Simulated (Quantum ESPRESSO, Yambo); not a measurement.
# CaO (honeycomb monolayer): changed settings of a GW run in Yambo, part 2 of 2

Aim: change inputs of a GW run on CaO (honeycomb monolayer) and see what moves.

Yambo 5.3.0; PBE and many-body steps on it, plane waves. Known limits of the many-body steps: not at the basis limit.

So far. Step 2 (Base): The gap on the mesh goes from 2.57 eV to 4.93 eV, a correction of +2.35 eV. Step 3 (Damping of G): Against G0W0 in Yambo (6×6×1 mesh, 217 bands, screening to 176.9 eV, Godby-Needs plasmon pole), the gap moves by +0.003 eV.

**5. One G vector of screening**

Level of this step: G0W0 on PBE, plane waves, norm-conserving pseudopotentials (Yambo).

gw8.in reads:

```
HF_and_locXC
gw0
dyson
ppa
em1d
rim_cut
rim_w
RandQpts= 3000000
RandGvec= 100 RL
CUTGeo= "slab z"
RandGvecW= 9 RL
EXXRLvcs= 72 Ry
VXCRLvcs= 288 Ry
Chimod= "HARTREE"
% BndsRnXp
 1 | 217 |
%
NGsBlkXp= 1 RL
% LongDrXp
 1 | 1 | 0 |
%
% GbndRnge
 1 | 217 |
%
DysSolver= "n"
ExtendOut
PPAPntXp= 27.21138 eV
% QPkrange
 4 | 4 | 7 | 10 |
 1 | 1 | 7 | 10 |
%
```

Launch:

```bash
$ OMP_NUM_THREADS=1 mpirun -n 4 yambo -F gw8.in -J gw8 -C gw8 > gw8.log
```

The log of the run:

```text
 Yambo, version 5.3.0

 [02] CORE Variables Setup
 =========================

  [... cell, symmetries and grids as in the set-up ...]

  [02.05] Energies & Occupations
  ==============================

  [X] === General ===
  [X] Electronic Temperature                        :  0.000000  0.000000 [eV K]
  [X] Bosonic    Temperature                        :  0.000000  0.000000 [eV K]
  [X] Finite Temperature mode                       : no
  [X] El. density                                   :  0.92865E+23 [cm-3]
  [X] Fermi Level                                   : -2.375953 [eV]

  [X] === Gaps and Widths ===
  [X] Conduction Band Min                           :  2.570495 [eV]
  [X] Valence Band Max                              :  0.000000 [eV]
  [X] Filled Bands                                  :   8
  [X] Empty Bands                                   :     9   459
  [X] Direct Gap                                    :  2.985018 [eV]
  [X] Direct Gap localized at k                     :  1
  [X] Indirect Gap                                  :  2.570495 [eV]
  [X] Indirect Gap between kpts                     :   4   1
  [X] Last valence band width                       :  0.429781 [eV]
  [X] 1st conduction band width                     :  2.696755 [eV]

 [03] Transferred momenta grid and indexing
 ==========================================

 IBZ Q-points                                      :   7
 BZ  Q-points                                      :   36

 K/Q-points units:
 rlu = crystal or reduced units; cc = cartesian coordinates; iku = interal k-units

 Q [1]          [rlu]:  0.000000  0.000000  0.000000
 Q [2]          [rlu]:  0.19205E-17  0.16667       0.0000
 Q [3]          [rlu]:  0.38411E-17  0.33333       0.0000
[...]
Global Gauge                                     : length
  X matrix size                                    :  1
  X band range                                     :    1  217
  X e/h energy range                               : -1.000000 -1.000000 [eV]
  X Time ordering                                  : R
  X Hxc Kernel                                     : HARTREE
  X Drude frequency                                :  0.000000  0.000000
  X poles                                          :  100.0000 [o/o]
  RL vectors in the sum                            :  14579
  [r,Vnl] included                                 : yes
  Field direction                                  :  0.707107E-5  0.707107E-5   0.00000
  BZ energy Double Grid                            : no
  BZ energy DbGd points                            : 0
  BZ Q point size factor                           : -1.000000
  X Optical Averaged directions                    : none

 [08] Local Exchange-Correlation + Non-Local Fock
 ================================================

 [VXC] Plane waves :   95969
 [EXS] Plane waves :  12035

 QP @ state[ 1 ] K range:  1  1
 QP @ state[ 1 ] b range:   7  10
 QP @ state[ 2 ] K range:   4   4
 QP @ state[ 2 ] b range:   7  10

 [xc] Functional : Perdew, Burke & Ernzerhof(X)+Perdew, Burke & Ernzerhof(C)
 [xc] LIBXC used to calculate xc functional
  PP Number of Atomic Species                      :  2
  NLCC RL compoments                               :   95969
  PP Number of Atomic Species                      :  2
  NLCC RL compoments                               :   95969

 [xc] E_xc :  -8.715944 [Ha]
      E_xc :  -17.43189 [Ry]

  Local XC kind (lXC) : Perdew, Burke & Ernzerhof(X)+Perdew, Burke & Ernzerhof(C)
  Non-Local XC kind (nlXC) : Hartree-Fock

  Corrections @ K [1] :  [eV]
 <7|nlXC|7> = -23.45888  0.75211E-17 <7|lXC|7> = -18.01763 -0.37763E-15
 <8|nlXC|8> = -20.90460 -0.11273E-16 <8|lXC|8> = -15.80511  0.18882E-15
 <9|nlXC|9> = -1.643512 -0.35202E-18 <9|lXC|9> = -4.277265  0.000000

[ERROR] STOP signal received while in[09.01] RIM-W interpolation
[ERROR] G_max 61 for RIM-W is higher than G_max 1 of vX
```

The run stopped with an error.

The program's words: [ERROR] STOP signal received while in[09.01] RIM-W interpolation [ERROR] G_max 61 for RIM-W is higher than G_max 1 of vX

The fault put into this input: one G vector of screening.

**6. One G vector of screening**

gw9.in, as its differences from gw8.in of step 5:

```diff
@@ -10,3 +10,3 @@
 CUTGeo= "slab z"
-RandGvecW= 9 RL
+RandGvecW= 5 RL
 EXXRLvcs= 72 Ry
```

Launch:

```bash
$ OMP_NUM_THREADS=1 mpirun -n 4 yambo -F gw9.in -J gw9,gw8_W -C gw9 > gw9.log
```

The log of the run:

```text
 Yambo, version 5.3.0

 [02] CORE Variables Setup
 =========================

  [... cell, symmetries and grids as in the set-up ...]

  [02.05] Energies & Occupations
  ==============================

  [X] === General ===
  [X] Electronic Temperature                        :  0.000000  0.000000 [eV K]
  [X] Bosonic    Temperature                        :  0.000000  0.000000 [eV K]
  [X] Finite Temperature mode                       : no
  [X] El. density                                   :  0.92865E+23 [cm-3]
  [X] Fermi Level                                   : -2.375953 [eV]

  [X] === Gaps and Widths ===
  [X] Conduction Band Min                           :  2.570495 [eV]
  [X] Valence Band Max                              :  0.000000 [eV]
  [X] Filled Bands                                  :   8
  [X] Empty Bands                                   :     9   459
  [X] Direct Gap                                    :  2.985018 [eV]
  [X] Direct Gap localized at k                     :  1
  [X] Indirect Gap                                  :  2.570495 [eV]
  [X] Indirect Gap between kpts                     :   4   1
  [X] Last valence band width                       :  0.429781 [eV]
  [X] 1st conduction band width                     :  2.696755 [eV]

 [03] Transferred momenta grid and indexing
 ==========================================

 IBZ Q-points                                      :   7
 BZ  Q-points                                      :   36

 K/Q-points units:
 rlu = crystal or reduced units; cc = cartesian coordinates; iku = interal k-units

 Q [1]          [rlu]:  0.000000  0.000000  0.000000
 Q [2]          [rlu]:  0.19205E-17  0.16667       0.0000
 Q [3]          [rlu]:  0.38411E-17  0.33333       0.0000
 Q [4]          [rlu]: -0.57616E-17 -0.50000       0.0000
 Q [5]          [rlu]:  0.166667  0.166667  0.000000
 Q [6]          [rlu]:  0.166667  0.333333  0.000000
 Q [7]          [rlu]:  0.333333  0.333333  0.000000

 [04] Coloumb potential Random Integration (RIM)
 ===============================================

 Summary of Coulomb integrals for non-metallic bands |Q|[au] RIM/Bare

 Q [1] 0.100000E-4 0.956658 * Q [2] 0.169744 0.983619
 Q [5] 0.294006 1.020079 * Q [3] 0.339489 1.020790
 Q [6] 0.449101 1.016696 * Q [4] 0.509233 1.014242
 Q [7] 0.588012 1.011019
 Non-periodic chartesian directions : none
 Optical renormalization            :  26.45617 [au]
 Polarizability dimension           : length

 [05] Coloumb potential CutOff slab z
 ====================================

 [06] Dipoles
 ============

  [06.01] Setup: observables and procedures
  =========================================

 [07] Dynamic Dielectric Matrix (PPA)
 ====================================

 [08] Local Exchange-Correlation + Non-Local Fock
 ================================================

 [VXC] Plane waves :   95969
 [EXS] Plane waves :  12035

 QP @ state[ 1 ] K range:  1  1
 QP @ state[ 1 ] b range:   7  10
 QP @ state[ 2 ] K range:   4   4
 QP @ state[ 2 ] b range:   7  10

 [xc] Functional : Perdew, Burke & Ernzerhof(X)+Perdew, Burke & Ernzerhof(C)
 [xc] LIBXC used to calculate xc functional
  PP Number of Atomic Species                      :  2
  NLCC RL compoments                               :   95969

[ERROR] STOP signal received while in[09.01] RIM-W interpolation
[ERROR] G_max 35 for RIM-W is higher than G_max 1 of vX
```

The run stopped with an error.

The program's words: [ERROR] STOP signal received while in[09.01] RIM-W interpolation [ERROR] G_max 35 for RIM-W is higher than G_max 1 of vX

The fault put into this input: one G vector of screening.

**7. One G vector of screening**

gw10.in, as its differences from gw9.in of step 6:

```diff
@@ -10,3 +10,3 @@
 CUTGeo= "slab z"
-RandGvecW= 5 RL
+RandGvecW= 3 RL
 EXXRLvcs= 72 Ry
```

Launch:

```bash
$ OMP_NUM_THREADS=1 mpirun -n 4 yambo -F gw10.in -J gw10,gw8_W -C gw10 > gw10.log
```

The log of the run:

```text
 Yambo, version 5.3.0

 [02] CORE Variables Setup
 =========================

  [... cell, symmetries and grids as in the set-up ...]

  [02.05] Energies & Occupations
  ==============================

  [X] === General ===
  [X] Electronic Temperature                        :  0.000000  0.000000 [eV K]
  [X] Bosonic    Temperature                        :  0.000000  0.000000 [eV K]
  [X] Finite Temperature mode                       : no
  [X] El. density                                   :  0.92865E+23 [cm-3]
  [X] Fermi Level                                   : -2.375953 [eV]

  [X] === Gaps and Widths ===
  [X] Conduction Band Min                           :  2.570495 [eV]
  [X] Valence Band Max                              :  0.000000 [eV]
  [X] Filled Bands                                  :   8
  [X] Empty Bands                                   :     9   459
  [X] Direct Gap                                    :  2.985018 [eV]
  [X] Direct Gap localized at k                     :  1
  [X] Indirect Gap                                  :  2.570495 [eV]
  [X] Indirect Gap between kpts                     :   4   1
  [X] Last valence band width                       :  0.429781 [eV]
  [X] 1st conduction band width                     :  2.696755 [eV]

 [03] Transferred momenta grid and indexing
 ==========================================

 IBZ Q-points                                      :   7
 BZ  Q-points                                      :   36

 K/Q-points units:
 rlu = crystal or reduced units; cc = cartesian coordinates; iku = interal k-units

 Q [1]          [rlu]:  0.000000  0.000000  0.000000
 Q [2]          [rlu]:  0.19205E-17  0.16667       0.0000
 Q [3]          [rlu]:  0.38411E-17  0.33333       0.0000
 Q [4]          [rlu]: -0.57616E-17 -0.50000       0.0000
 Q [5]          [rlu]:  0.166667  0.166667  0.000000
 Q [6]          [rlu]:  0.166667  0.333333  0.000000
 Q [7]          [rlu]:  0.333333  0.333333  0.000000

 [04] Coloumb potential Random Integration (RIM)
 ===============================================

 Summary of Coulomb integrals for non-metallic bands |Q|[au] RIM/Bare

 Q [1] 0.100000E-4 0.956658 * Q [2] 0.169744 0.983619
 Q [5] 0.294006 1.020079 * Q [3] 0.339489 1.020790
 Q [6] 0.449101 1.016696 * Q [4] 0.509233 1.014242
 Q [7] 0.588012 1.011019
 Non-periodic chartesian directions : none
 Optical renormalization            :  26.45617 [au]
 Polarizability dimension           : length

 [05] Coloumb potential CutOff slab z
 ====================================

 [06] Dipoles
 ============

  [06.01] Setup: observables and procedures
  =========================================

 [07] Dynamic Dielectric Matrix (PPA)
 ====================================

 [08] Local Exchange-Correlation + Non-Local Fock
 ================================================

 [VXC] Plane waves :   95969
 [EXS] Plane waves :  12035

 QP @ state[ 1 ] K range:  1  1
 QP @ state[ 1 ] b range:   7  10
 QP @ state[ 2 ] K range:   4   4
 QP @ state[ 2 ] b range:   7  10

 [xc] Functional : Perdew, Burke & Ernzerhof(X)+Perdew, Burke & Ernzerhof(C)
 [xc] LIBXC used to calculate xc functional
  PP Number of Atomic Species                      :  2
  NLCC RL compoments                               :   95969

[ERROR] STOP signal received while in[09.01] RIM-W interpolation
[ERROR] G_max 23 for RIM-W is higher than G_max 1 of vX
```

The run stopped with an error.

The program's words: [ERROR] STOP signal received while in[09.01] RIM-W interpolation [ERROR] G_max 23 for RIM-W is higher than G_max 1 of vX

The fault put into this input: one G vector of screening.

**8. One G vector of screening**

gw11.in, as its differences from gw10.in of step 7:

```diff
@@ -10,3 +10,3 @@
 CUTGeo= "slab z"
-RandGvecW= 3 RL
+RandGvecW= 1 RL
 EXXRLvcs= 72 Ry
```

Launch:

```bash
$ OMP_NUM_THREADS=1 mpirun -n 4 yambo -F gw11.in -J gw11,gw8_W -C gw11 > gw11.log
```

The log of the run:

```text
 Yambo, version 5.3.0

 [02] CORE Variables Setup
 =========================

  [... cell, symmetries and grids as in the set-up ...]

  [02.05] Energies & Occupations
  ==============================

  [X] === General ===
  [X] Electronic Temperature                        :  0.000000  0.000000 [eV K]
  [X] Bosonic    Temperature                        :  0.000000  0.000000 [eV K]
  [X] Finite Temperature mode                       : no
  [X] El. density                                   :  0.92865E+23 [cm-3]
  [X] Fermi Level                                   : -2.375953 [eV]

  [X] === Gaps and Widths ===
  [X] Conduction Band Min                           :  2.570495 [eV]
  [X] Valence Band Max                              :  0.000000 [eV]
  [X] Filled Bands                                  :   8
  [X] Empty Bands                                   :     9   459
  [X] Direct Gap                                    :  2.985018 [eV]
  [X] Direct Gap localized at k                     :  1
  [X] Indirect Gap                                  :  2.570495 [eV]
  [X] Indirect Gap between kpts                     :   4   1
  [X] Last valence band width                       :  0.429781 [eV]
  [X] 1st conduction band width                     :  2.696755 [eV]

 [03] Transferred momenta grid and indexing
 ==========================================

 IBZ Q-points                                      :   7
 BZ  Q-points                                      :   36

 K/Q-points units:
 rlu = crystal or reduced units; cc = cartesian coordinates; iku = interal k-units

 Q [1]          [rlu]:  0.000000  0.000000  0.000000
 Q [2]          [rlu]:  0.19205E-17  0.16667       0.0000
 Q [3]          [rlu]:  0.38411E-17  0.33333       0.0000
 Q [4]          [rlu]: -0.57616E-17 -0.50000       0.0000
 Q [5]          [rlu]:  0.166667  0.166667  0.000000
 Q [6]          [rlu]:  0.166667  0.333333  0.000000
 Q [7]          [rlu]:  0.333333  0.333333  0.000000

 [04] Coloumb potential Random Integration (RIM)
 ===============================================

 Summary of Coulomb integrals for non-metallic bands |Q|[au] RIM/Bare

 Q [1] 0.100000E-4 0.956658 * Q [2] 0.169744 0.983619
 Q [5] 0.294006 1.020079 * Q [3] 0.339489 1.020790
 Q [6] 0.449101 1.016696 * Q [4] 0.509233 1.014242
 Q [7] 0.588012 1.011019
 Non-periodic chartesian directions : none
 Optical renormalization            :  26.45617 [au]
 Polarizability dimension           : length

 [05] Coloumb potential CutOff slab z
 ====================================

 [06] Dipoles
 ============

  [06.01] Setup: observables and procedures
  =========================================

 [07] Dynamic Dielectric Matrix (PPA)
 ====================================

 [08] Local Exchange-Correlation + Non-Local Fock
 ================================================

 [VXC] Plane waves :   95969
 [EXS] Plane waves :  12035

 QP @ state[ 1 ] K range:  1  1
 QP @ state[ 1 ] b range:   7  10
 QP @ state[ 2 ] K range:   4   4
 QP @ state[ 2 ] b range:   7  10

 [xc] Functional : Perdew, Burke & Ernzerhof(X)+Perdew, Burke & Ernzerhof(C)
 [xc] LIBXC used to calculate xc functional
  PP Number of Atomic Species                      :  2
  NLCC RL compoments                               :   95969

[ERROR] STOP signal received while in[09.01] RIM-W interpolation
[ERROR] G_max 13 for RIM-W is higher than G_max 1 of vX
```

The run stopped with an error.

The program's words: [ERROR] STOP signal received while in[09.01] RIM-W interpolation [ERROR] G_max 13 for RIM-W is higher than G_max 1 of vX

The fault put into this input: one G vector of screening.

**9. The runs together**

```csv
run,mesh,bands,screening cutoff (eV),DFT gap (eV),gap on the mesh (eV),direct (eV)
base,6×6×1,217,176.9,2.570,4.925,5.674
damping of G,6×6×1,217,176.9,2.570,4.928,5.677
scissors in G,6×6×1,217,176.9,2.570,4.954,5.702
```

**10. What came out**

```yaml
base: 4.925 eV
damping_of_g: 4.928 eV
scissors_in_g: 4.954 eV
known_limits: not at the basis limit
```

What this shows: Damping of G: +0.003 eV against base (keys changed: GDamping). Scissors in G: +0.029 eV against base (keys changed: GfnQP_E). Bands and cutoff are finite, so the gap is not at the basis limit. The miss can reach some tenths of an eV and take either sign; the mesh is an error of its own. In the G0W0 runs levels were corrected at 2 k points alone, so a gap called «on the mesh» is the least over those, and an edge elsewhere would be missed.

[Paths, hosts, dates, memory and timing lines, banners, echoed tables and standing remarks are left out of the program output.]

[Logs are printed without paths, hosts, clocks, repeated set-up lines and the standing remarks that a program may print on its own settings, such as how far it seeks lower states.]

[Runs of the session that timed out or met a known fault of the program may be left out.]

[Hosts, paths, dates, database ids (printed as entryN), source tags and the programs' standing remarks are cut or masked in the printed files.]

[This study's Quantum ESPRESSO runs used version 7.5.]
